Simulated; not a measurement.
# Simulated STM of Ni(100)-(2x1)-H, hollow site, part 2 of 3

Wanted: filled- and empty-state images of Ni(100)-(2x1)-H, hollow site.

Plane-wave DFT, PBE-D3(BJ), built-in PAW (the session's first sound run).

So far, work function, upper face (eV): step 2 (relaxation) 4.96.

**3. Images and spectra**

This step: plane-wave DFT, PBE-D3(BJ), built-in PAW; Tersoff-Hamann images.

In the Tersoff-Hamann model the current follows the density of the states between the Fermi level and the bias, at the tip's place. That density is a faint tail, so the mesh is dense, empty bands are added and converged tightly, and narrow windows give the spectrum.

Input file input.yaml:

```yaml
crystal:
  lattice:
    - [4.9780317396, 0.0, 0.0]
    - [0.0, 2.4890158698, 0.0]
    - [0.0, 0.0, 22.78]
  atoms:
    - { symbol: Ni, position: [0.25, 0.5, 0.3731343284], spin: 0.7 }
    - { symbol: Ni, position: [0.75, 0.5, 0.3731343284], spin: 0.7 }
    - { symbol: Ni, position: [0.0, 0.0, 0.4503950834], spin: 0.7 }
    - { symbol: Ni, position: [0.5, 0.0, 0.4503950834], spin: 0.7 }
    - { symbol: Ni, position: [0.25, 0.5, 0.5254546558], spin: 0.7 }
    - { symbol: Ni, position: [0.75, 0.5, 0.5277271799], spin: 0.7 }
    - { symbol: Ni, position: [0.0021765854, 0.0, 0.6026394518], spin: 0.7 }
    - { symbol: Ni, position: [0.4978234146, 0.0, 0.6026394518], spin: 0.7 }
    - { symbol: H, position: [0.25, 0.5, 0.6260209832] }
magnetization:
  spin_polarized: true
kpoints:
  mp_grid: { grid: [12, 24, 1] }
hamiltonian:
  xc: pbe
  dispersion: d3bj
scf:
  occupations: { method: fermi_dirac, width: 0.05 }
  convergence: { dr2_threshold: 1.0e-09 }
  n_extra_bands: 20
efield:
  axis: 3
  dipole_correction: true
  ramp_position: 0.97
  ramp_width: 0.06
output:
  band_densities:
    - { e_range: [-0.05, 0] }
    - { e_range: [-0.4, 0] }
    - { e_range: [-1.2, 0] }
    - { e_range: [0, 0.05] }
    - { e_range: [0, 0.4] }
    - { e_range: [0, 1.2] }
    - { e_range: [-2.0, -1.8] }
    - { e_range: [-1.8, -1.6] }
    - { e_range: [-1.6, -1.4] }
    - { e_range: [-1.4, -1.2] }
    - { e_range: [-1.2, -1.0] }
    - { e_range: [-1.0, -0.8] }
    - { e_range: [-0.8, -0.6] }
    - { e_range: [-0.6, -0.4] }
    - { e_range: [-0.4, -0.2] }
    - { e_range: [-0.2, 0.0] }
    - { e_range: [0.0, 0.2] }
    - { e_range: [0.2, 0.4] }
    - { e_range: [0.4, 0.6] }
    - { e_range: [0.6, 0.8] }
    - { e_range: [0.8, 1.0] }
    - { e_range: [1.0, 1.2] }
    - { e_range: [1.2, 1.4] }
    - { e_range: [1.4, 1.6] }
    - { e_range: [1.6, 1.8] }
    - { e_range: [1.8, 2.0] }
  band_residual_tolerance: 0.0001
  dos: { projected: true, e_range: [-5, 4] }
  write_potential: true
  write_density: true
  volumetric_format: npy
basis:
  ecutwfc: "600 eV"
```

The run is started by

```console
> dft run input.yaml --threads 4 --pin off --max-ram 6144MiB --backend cpu --events-out ev --progress --plain --runs-dir out
```

Numbers of over 12 decimals in the logs are rounded to 6 here.

Log:

```text
[...]
Crystal: 9 atoms, lattice volume = 282.253 Å³
Basis set: ecut = 600 eV, 9301 PW (Γ)
Bands: 93, of which v1, the nominal top of the filled ones, is band 73 counted from 1 (72 counted from 0)
Symmetry: 4 space group operations
k-points: 91 of 288
[...]
Starting moments: Σ|m| = 5.6 μB on 8 of 9 sites
[...]
SCF iter   1: F=—  HF=-46725.792795 eV  |F-HF|=—  |Δ(HF+E_count)|=         —  Δρ=3.44e-2 (↑1.89e-2 ↓3.44e-2)  dr2=7.04e0  dr2_m=1.30e0  M=6.604 μB ∫|m|=6.923 μB  β_m=1.00  ethr=3.10e-3  p=0.000 e·Å  D=1.05e-8 V/Å  ΔV_dip=-0.00 eV  dr2_dipole=6.24e-2  V_vac-E_F(+/−)=7.10/7.10 eV  ⟨swp⟩=9.3  Hψ=94140  notcnv=0  defer=742
[...]
SCF iter  18: F=-46733.452556 eV  HF=-46733.452556 eV  |F-HF|=8.95e-10  |Δ(HF+E_count)|=  1.38e-10  Δρ=3.63e-7 (↑7.78e-8 ↓3.63e-7)  dr2=6.80e-10  dr2_m=6.49e-11  M=4.999 μB ∫|m|=5.710 μB  ethr=1.00e-12  p=-0.005 e·Å  D=-2.99e-3 V/Å  ΔV_dip=0.07 eV  dr2_dipole=5.09e-11  V_vac-E_F(+/−)=4.97/4.90 eV  ⟨swp⟩=17.4  Hψ=94888  notcnv=0
SCF 1 converged in 18 iterations: F = -46733.452556 eV  dr2 = 6.80e-10
[...]
solved again in the potential of the output density, not every published eigenvalue holds within its bar: in spin ↑, 750 eigenvalues moved, the lowest at band 4; the one that moved furthest (k=90, band 5), published at -100.944 eV, moved by 0.00015 eV, against a bar of 0.00012 eV; in spin ↓, 745 eigenvalues moved, the lowest at band 6; the one that moved furthest (k=90, band 7), published at -100.025 eV, moved by 0.0 [...]
WARN: The input density's exchange-correlation potential varies sharply where the density is thin. Do not read a vacuum level from v_tot or v_xc, or from such a field of the output density. On a cell that repeats whose density bears no net charge and no dipole along the vacuum's axis use v_es (v_loc + v_h of the components); under efield.dipole_correction with no amplitude use v_es + v_field, which holds any external [...]
SCF converged after 18 iterations
the last check of whether an eigenvalue changes by more than its tolerance under the output density was not made (no_room)
Magnetization: 4.9990 μB (74.9995 up, 70.0005 down)
Absolute magnetization: 5.7152 μB (∫|ρ↑−ρ↓|, with the PAW one-centre terms)
[...]
Per-site moments (μB) at R_I (Å): [(0.760571, 1.026719), (0.751244, 1.026719), (0.709920, 1.012199), (0.709920, 1.012199), (0.735112, 0.944997), (0.663132, 1.013511), (0.474756, 0.755500), (0.474756, 0.755500), (-0.0083631, 0.755500)]
Free energy (F): -46733.452556 eV
[...]
Internal energy: -46733.341450 eV  (E = F + TS)
E sigma→0 (E₀):  -46733.397003 eV
Entropy (-TS):   -0.111106 eV (-12.345 meV/atom)
Fermi energy:    2.323014 eV
Dipole field:    D = -0.002978 V/Å  (p = -0.004645 e·Å, saw-weighted, corrected)
Work function:   Φ+ = 4.9682 eV   Φ− = 4.9004 eV
[...]
--- Band table (eV; the first three rows and the last of 182) ---
  k-point 0 ↑: bands = [... 69 lower, 1.6795, 1.6952, 1.7533, 1.7589, 1.7973, 1.7998, 1.8317, 2.5570, ... 16 higher]
  k-point 1 ↑: bands = [... 69 lower, 1.6243, 1.6708, 1.6920, 1.7143, 1.7947, 1.8302, 1.9190, 2.6746, ... 16 higher]
  k-point 2 ↑: bands = [... 69 lower, 1.5910, 1.6126, 1.6276, 1.6464, 1.7664, 1.8378, 2.1708, 2.9603, ... 16 higher]
  k-point 90 ↓: bands = [... 69 lower, 2.5411, 2.5630, 2.5982, 3.5755, 4.5182, 4.5211, 4.6036, 4.9524, ... 16 higher]
--- Band densities, each state counted as filled ---
  window                                       electrons  max residual (eV)  cut levels
  e_range: [-0.05, 0]                0.062500 + 0.447917             5.2e-6           0
  e_range: [-0.4, 0]                 0.854167 + 4.989583             5.2e-6           0
  e_range: [-1.2, 0]               12.361111 + 14.260417             5.2e-6           0
  e_range: [0, 0.05]                 0.076389 + 0.524306             5.9e-6           0
  e_range: [0, 0.4]                  0.600694 + 4.520833             1.0e-5           0
  e_range: [0, 1.2]                  1.694444 + 6.142361             4.9e-5           0
  e_range: [-2, -1.8]                1.868056 + 1.454861             3.0e-6           0
  e_range: [-1.8, -1.6]              2.079861 + 2.170139             3.0e-6           0
  e_range: [-1.6, -1.4]              2.243056 + 3.045139             3.0e-6           0
  e_range: [-1.4, -1.2]              2.336806 + 1.531250             3.0e-6           0
  e_range: [-1.2, -1]                2.836806 + 1.812500             3.1e-6           0
  e_range: [-1, -0.8]                3.083333 + 2.534722             2.9e-6           0
  e_range: [-0.8, -0.6]              3.291667 + 2.333333             3.0e-6           0
  e_range: [-0.6, -0.4]              2.295139 + 2.590278             3.1e-6           0
  e_range: [-0.4, -0.2]              0.475694 + 2.291667             3.0e-6           0
  e_range: [-0.2, 0]                 0.378472 + 2.697917             5.2e-6           0
  e_range: [0, 0.2]                  0.263889 + 2.375000             9.7e-6           0
  e_range: [0.2, 0.4]                0.336806 + 2.145833             1.0e-5           0
  e_range: [0.4, 0.6]                0.312500 + 0.534722             4.9e-5           0
  e_range: [0.6, 0.8]                0.222222 + 0.392361             4.4e-5           0
  e_range: [0.8, 1]                  0.288194 + 0.430556             4.5e-5           0
  e_range: [1, 1.2]                  0.270833 + 0.263889             4.9e-5           0
  e_range: [1.2, 1.4]                0.201389 + 0.315972             4.6e-5           0
  e_range: [1.4, 1.6]                0.187500 + 0.243056             3.8e-5           0
  e_range: [1.6, 1.8]                0.298611 + 0.274306             3.5e-5           0
  e_range: [1.8, 2]                  0.218750 + 0.211806             3.4e-5           0
```

Wall time 8.2 min (4 threads of Arm Neoverse V2, shared host); peak memory 4.8 GiB; 32 min of CPU time.

Reading the cycles: dr2 is the Hartree energy of the density residual (eV), the measure of convergence; HF is the Harris–Foulkes estimate of the energy, which meets the free energy F at convergence.

Numbers from this step:

* energy at zero smearing: -46733.3970 eV
* total moment: 4.999 μB
* work function, upper face: 4.968 eV
* work function, lower face: 4.900 eV
* dipole along the normal: -0.004645 e·Å
* decay constant at -0.05 V: 1.278 Å⁻¹
* decay constant at -0.4 V: 1.254 Å⁻¹
* decay constant at -1.2 V: 1.280 Å⁻¹
* decay constant at +0.05 V: 1.275 Å⁻¹
* decay constant at +0.4 V: 1.174 Å⁻¹
* decay constant at +1.2 V: 1.104 Å⁻¹
* step between the vacuum levels: 0.06783 eV

Tip height over the top atom over a1 and a2. Constant current at the density 8.480e-07 e/Å^3, sample bias +0.05 V.

Values in Å, 12 rows by 16 columns, each cell a mean:
```
3.52 3.48 3.43 3.40 3.38 3.40 3.44 3.48 3.53 3.55 3.57 3.58 3.58 3.58 3.57 3.55
3.51 3.47 3.43 3.39 3.38 3.40 3.44 3.48 3.52 3.55 3.57 3.58 3.58 3.57 3.56 3.55
3.51 3.47 3.42 3.39 3.37 3.39 3.43 3.48 3.52 3.55 3.56 3.57 3.57 3.57 3.56 3.54
3.50 3.46 3.42 3.38 3.37 3.39 3.43 3.47 3.52 3.54 3.56 3.57 3.57 3.57 3.56 3.54
3.50 3.46 3.41 3.38 3.36 3.38 3.42 3.47 3.51 3.54 3.55 3.56 3.57 3.56 3.55 3.53
3.50 3.46 3.41 3.37 3.36 3.38 3.42 3.47 3.51 3.54 3.55 3.56 3.56 3.56 3.55 3.53
3.50 3.46 3.41 3.38 3.36 3.38 3.42 3.47 3.51 3.54 3.55 3.56 3.56 3.56 3.55 3.53
3.50 3.46 3.42 3.38 3.36 3.38 3.42 3.47 3.51 3.54 3.56 3.57 3.57 3.56 3.55 3.54
3.51 3.47 3.42 3.38 3.37 3.39 3.43 3.47 3.52 3.54 3.56 3.57 3.57 3.57 3.56 3.54
3.51 3.47 3.43 3.39 3.38 3.40 3.44 3.48 3.52 3.55 3.57 3.57 3.58 3.57 3.56 3.55
3.52 3.48 3.43 3.40 3.38 3.40 3.44 3.48 3.53 3.55 3.57 3.58 3.58 3.58 3.57 3.55
3.52 3.48 3.43 3.40 3.38 3.40 3.44 3.48 3.53 3.55 3.57 3.58 3.58 3.58 3.57 3.55
```
Columns: a1 from 0 to 0.95; rows upwards: a2 from 0 to 0.95.

Tip height over the top atom over a1 and a2. Constant current at the density 1.049e-05 e/Å^3, sample bias +0.4 V, tip polarisation 0.4 along the up spin.

Ten even steps from '_' (3.451 Å) to '@' (3.538 Å):
```
**==--..______..--==**##%%@@@@@@@@@@%%##
**==--..______..--==**##%%@@@@@@@@@@%%##
**==--..______..--==**##%%@@@@@@@@@@%%##
**==--..______..--==**##%%@@@@@@@@@@%%##
**==--..______..--==**##%%%%@@@@@@%%%%##
++==::..______..::==++##%%%%@@@@@@%%%%##
++==::..______..::==++##%%%%@@@@@@%%%%##
++==::..______..::==++####%%%%@@%%%%####
++==::..______..::==++**##%%%%%%%%%%##**
++==::..______..::==++**##%%%%%%%%%%##**
++==::..______..::==++**##%%%%%%%%%%##**
++==::..______..::==++####%%%%@@%%%%####
++==::..______..::==++##%%%%@@@@@@%%%%##
++==::..______..::==++##%%%%@@@@@@%%%%##
**==--..______..--==**##%%%%@@@@@@%%%%##
**==--..______..--==**##%%@@@@@@@@@@%%##
**==--..______..--==**##%%@@@@@@@@@@%%##
**==--..______..--==**##%%@@@@@@@@@@%%##
**==--..______..--==**##%%@@@@@@@@@@%%##
**==--..______..--==**##%%@@@@@@@@@@%%##
```
Columns: a1 from 0 to 0.95; rows upwards: a2 from 0 to 0.95.

Tip height over the top atom over a1 and a2. Constant current at the density 4.629e-07 e/Å^3, sample bias -0.05 V.

Ten even steps from '0' (3.44 Å) to '9' (3.54 Å):
```
86431113468999999999
76431113467899999998
76421112467899999998
76421012467889999988
75421012457888888888
65320002356788888887
65310001356777777777
64310001346777777777
64310001346677777776
54310001345677777776
64310001346677777776
64310001346777777777
65310001356777777777
65320002356788888887
75421012457888888888
76421012467889999988
76421112467899999998
76431113467899999998
86431113468999999999
86531113568999999999
```
Columns: a1 from 0 to 0.95; rows upwards: a2 from 0 to 0.95.

Tip height over the top atom over a1 and a2. Constant current at the density 4.353e-07 e/Å^3, sample bias -0.05 V, tip polarisation 0.4 along the up spin.

Ten even steps from '_' (3.451 Å) to '@' (3.535 Å):
```
##++--::______::--++##%%@@@@@@@@@@@@@@%%
##++--::______::--++##%%@@@@@@@@@@@@@@%%
##++--::______::--++##%%@@@@@@@@@@@@@@%%
##++--..______..--++##%%%%@@@@@@@@@@%%%%
**++--..______..--++**##%%%%@@@@@@%%%%##
**++--..______..--++**##%%%%%%%%%%%%%%##
**==--..______..--==**##%%%%%%%%%%%%%%##
**==--..______..--==**####%%%%%%%%%%####
**==--..______..--==**########%%########
**==--..______..--==**##################
**==--..______..--==**########%%########
**==--..______..--==**####%%%%%%%%%%####
**==--..______..--==**##%%%%%%%%%%%%%%##
**++--..______..--++**##%%%%%%%%%%%%%%##
**++--..______..--++**##%%%%@@@@@@%%%%##
##++--..______..--++##%%%%@@@@@@@@@@%%%%
##++--::______::--++##%%@@@@@@@@@@@@@@%%
##++--::______::--++##%%@@@@@@@@@@@@@@%%
##++--::______::--++##%%@@@@@@@@@@@@@@%%
##++--::______::--++##%%@@@@@@@@@@@@@@%%
```
Columns: a1 from 0 to 0.95; rows upwards: a2 from 0 to 0.95.

Density over a1 and a2. Constant height 3.5 Å over the top atom, sample bias +0.4 V.

Ten even steps from '_' (0.90 × 1e-5 e/Å³) to '@' (1.11 × 1e-5 e/Å³):
```
**==--..______..--==**##%%@@@@@@@@@@%%##
**==--..______..--==**##%%@@@@@@@@@@%%##
**==--..______..--==**##%%@@@@@@@@@@%%##
**==--..______..--==**##%%@@@@@@@@@@%%##
**==::..______..::==**##%%%%@@@@@@%%%%##
++==::..______..::==++##%%%%@@@@@@%%%%##
++==::..______..::==++**##%%%%@@%%%%##**
++==::..______..::==++**##%%%%%%%%%%##**
++==::..______..::==++**##%%%%%%%%%%##**
++==::..______..::==++**##%%%%%%%%%%##**
++==::..______..::==++**##%%%%%%%%%%##**
++==::..______..::==++**##%%%%%%%%%%##**
++==::..______..::==++**##%%%%@@%%%%##**
++==::..______..::==++##%%%%@@@@@@%%%%##
**==::..______..::==**##%%%%@@@@@@%%%%##
**==--..______..--==**##%%@@@@@@@@@@%%##
**==--..______..--==**##%%@@@@@@@@@@%%##
**==--..______..--==**##%%@@@@@@@@@@%%##
**==--..______..--==**##%%@@@@@@@@@@%%##
**==--..______..--==**##%%@@@@@@@@@@%%##
```
Columns: a1 from 0 to 0.95; rows upwards: a2 from 0 to 0.95.

Table of local density of states 4 A over the top atom by energy, zero at the Fermi level; values in e/(Å³ eV):

```
energy (eV)  mean over the cell  over H (atom 9)  over Ni (atom 7)
      -1.90              1.1e-6           1.3e-6            1.1e-6
      -1.70              2.3e-6           1.9e-6            2.3e-6
      -1.50              2.6e-6           2.6e-6            2.6e-6
      -1.30              5.0e-6           4.4e-6            4.9e-6
      -1.10              6.4e-6           5.7e-6            6.4e-6
      -0.90              6.9e-6           6.2e-6            7.0e-6
      -0.70              7.7e-6           7.4e-6            7.9e-6
      -0.50              6.9e-6           6.1e-6            7.0e-6
      -0.30              6.0e-6           5.3e-6            6.1e-6
      -0.10              4.9e-6           4.1e-6            5.1e-6
      -0.03              2.6e-6           2.3e-6            2.7e-6
       0.03              4.7e-6           3.4e-6            4.9e-6
       0.10              6.1e-6           5.7e-6            6.2e-6
       0.30              9.5e-6           8.4e-6            9.6e-6
       0.50              8.6e-6           8.2e-6            8.7e-6
       0.70              8.3e-6           7.1e-6            8.3e-6
       0.90              1.7e-5           1.5e-5            1.7e-5
       1.10              2.0e-5           1.6e-5            2.0e-5
       1.30              2.1e-5           1.7e-5            2.1e-5
       1.50              1.6e-5           1.4e-5            1.6e-5
       1.70              4.0e-5           3.8e-5            4.0e-5
       1.90              3.5e-5           3.5e-5            3.5e-5
```

The spin polarisation of the vacuum states at 4 A by energy, zero at the Fermi level:

```
energy (eV)  mean over the cell  over H (atom 9)  over Ni (atom 7)
      -1.90              -0.475           -0.533            -0.501
      -1.70              -0.409           -0.744            -0.415
      -1.50               0.220            0.158             0.233
      -1.30               0.372            0.471             0.383
      -1.10               0.333            0.445             0.345
      -0.90              -0.177           -0.227            -0.163
      -0.70              -0.337           -0.363            -0.320
      -0.50              -0.450           -0.396            -0.448
      -0.30              -0.532           -0.502            -0.540
      -0.10              -0.417           -0.393            -0.426
      -0.03              -0.157          -0.0998            -0.187
       0.03              0.0862           -0.297            0.0684
       0.10              -0.119           -0.178            -0.126
       0.30               0.250            0.333             0.247
       0.50              0.0605            0.114            0.0598
       0.70             -0.0419           -0.161           -0.0462
       0.90               0.154            0.135             0.152
       1.10             -0.0293          -0.0301           -0.0293
       1.30              -0.108          -0.0692            -0.108
       1.50             -0.0488          -0.0868           -0.0494
       1.70              0.0194           0.0738            0.0192
       1.90              0.0815           0.0464            0.0807
```

States from -1.2 to 0 eV. Planar mean of the window's density against height over the top atom:

```
height over the top atom (Å)  planar mean of the window's density (e/Å³)
                        1.50                                     0.00407
                        1.75                                     0.00220
                        2.00                                     0.00119
                        2.25                                      6.4e-4
                        2.50                                      3.5e-4
                        2.75                                      1.9e-4
                        3.00                                      9.9e-5
                        3.25                                      5.3e-5
                        3.50                                      2.8e-5
                        3.75                                      1.5e-5
                        4.00                                      7.8e-6
                        4.25                                      4.1e-6
                        4.50                                      2.1e-6
                        4.75                                      1.1e-6
                        5.00                                      5.9e-7
                        5.25                                      3.1e-7
                        5.50                                      1.6e-7
                        5.75                                      8.6e-8
                        6.00                                      4.5e-8
                        6.25                                      2.4e-8
                        6.50                                      1.3e-8
                        6.75                                      6.7e-9
                        7.00                                      3.6e-9
```

Projected DOS per atom over height of the atomic layer and energy from the Fermi level. Layers: Ni2 Ni2 Ni2 Ni2 H from below.

Ten even steps from '0' (0.03 states/eV) to '9' (4.24 states/eV), each cell a mean:
```
00000
00000
00000
00000
00000
00000
00000
00000
11110
43330
63350
87690
95470
76670
54450
56540
33430
24420
23310
14310
02100
01100
```
Columns: height of the atomic layer (Å) from 8.5 to 14.3 (not evenly spaced); rows upwards: energy from the Fermi level (eV) from -4.97 to 3.92.

Site moment by atom:

```
atom  site moment (μB)
 Ni1             0.761
 Ni2             0.751
 Ni3             0.710
 Ni4             0.710
 Ni5             0.735
 Ni6             0.663
 Ni7             0.475
 Ni8             0.475
  H9            -0.008
```

Spin density in the ca plane at fractional y = 0.500, with atoms of Ni and H within 0.2 Å of it.

Ten even steps from '0' (0.0 e/Å³) to '9' (2.2 e/Å³), each cell a mean:
```
00000000000000000000000000000000000000000000
00000001000000000100000000000000000000000000
00000028300000004610000000000000000000000000
00000027300000004610000000000000000000000000
00000001000000000100000000000000000000000000
00000000000000000000000000000000000000000000
00000000000000000000000000000000000000000000
00000000000000000000000000000000000000000000
00000013200000002300000000000000000000000000
00000029400000017810000000000000000000000000
00000013100000002300000000000000000000000000
00000000000000000000000000000000000000000000
00000000000000000000000000000000000000000000
```
Columns run along c (16.0 Å, from fractional 0.26 to 0.97 of the cell), rows up along a (5.0 Å). Atoms in or near the plane, at fractional coordinates: Ni at (0.37, 0.25), Ni at (0.37, 0.75), Ni at (0.53, 0.25), Ni at (0.53, 0.75), H at (0.63, 0.25).

Band density in the ca plane at fractional y = 0.500, with atoms of Ni and H within 0.2 Å of it.

Values in units of 1e-2 Å⁻³, 7 rows by 16 columns, each cell a mean:
```
0.0 0.1 0.5 0.2 0.0 0.2 0.6 0.1 0.1 0.0 0.0 0.0 0.0 0.0 0.0 0.0
0.0 0.3 8.2 2.3 0.0 1.4 7.2 0.1 0.0 0.0 0.0 0.0 0.0 0.0 0.0 0.0
0.0 0.1 1.2 0.3 0.0 0.3 1.4 0.1 0.0 0.0 0.0 0.0 0.0 0.0 0.0 0.0
0.0 0.1 0.1 0.0 0.0 0.0 0.1 0.0 0.1 0.0 0.0 0.0 0.0 0.0 0.0 0.0
0.0 0.2 3.7 1.1 0.0 0.9 3.1 0.1 0.1 0.0 0.0 0.0 0.0 0.0 0.0 0.0
0.0 0.2 6.2 1.9 0.0 1.3 5.0 0.1 0.1 0.0 0.0 0.0 0.0 0.0 0.0 0.0
0.0 0.1 0.2 0.1 0.0 0.1 0.2 0.0 0.1 0.0 0.0 0.0 0.0 0.0 0.0 0.0
```
Columns run along c (16.0 Å, from fractional 0.26 to 0.97 of the cell), rows up along a (5.0 Å). Atoms in or near the plane, at fractional coordinates: Ni at (0.37, 0.25), Ni at (0.37, 0.75), Ni at (0.53, 0.25), Ni at (0.53, 0.75), H at (0.63, 0.25).

(Part 2 of 3 ends here.)

[Logs are printed without paths, hosts, clocks, repeated set-up lines and the standing remarks that a program may print on its own settings, such as how far it seeks lower states.]

[Hosts, paths, dates, database ids (printed as entryN), source tags and the programs' standing remarks are cut or masked in the printed files.]
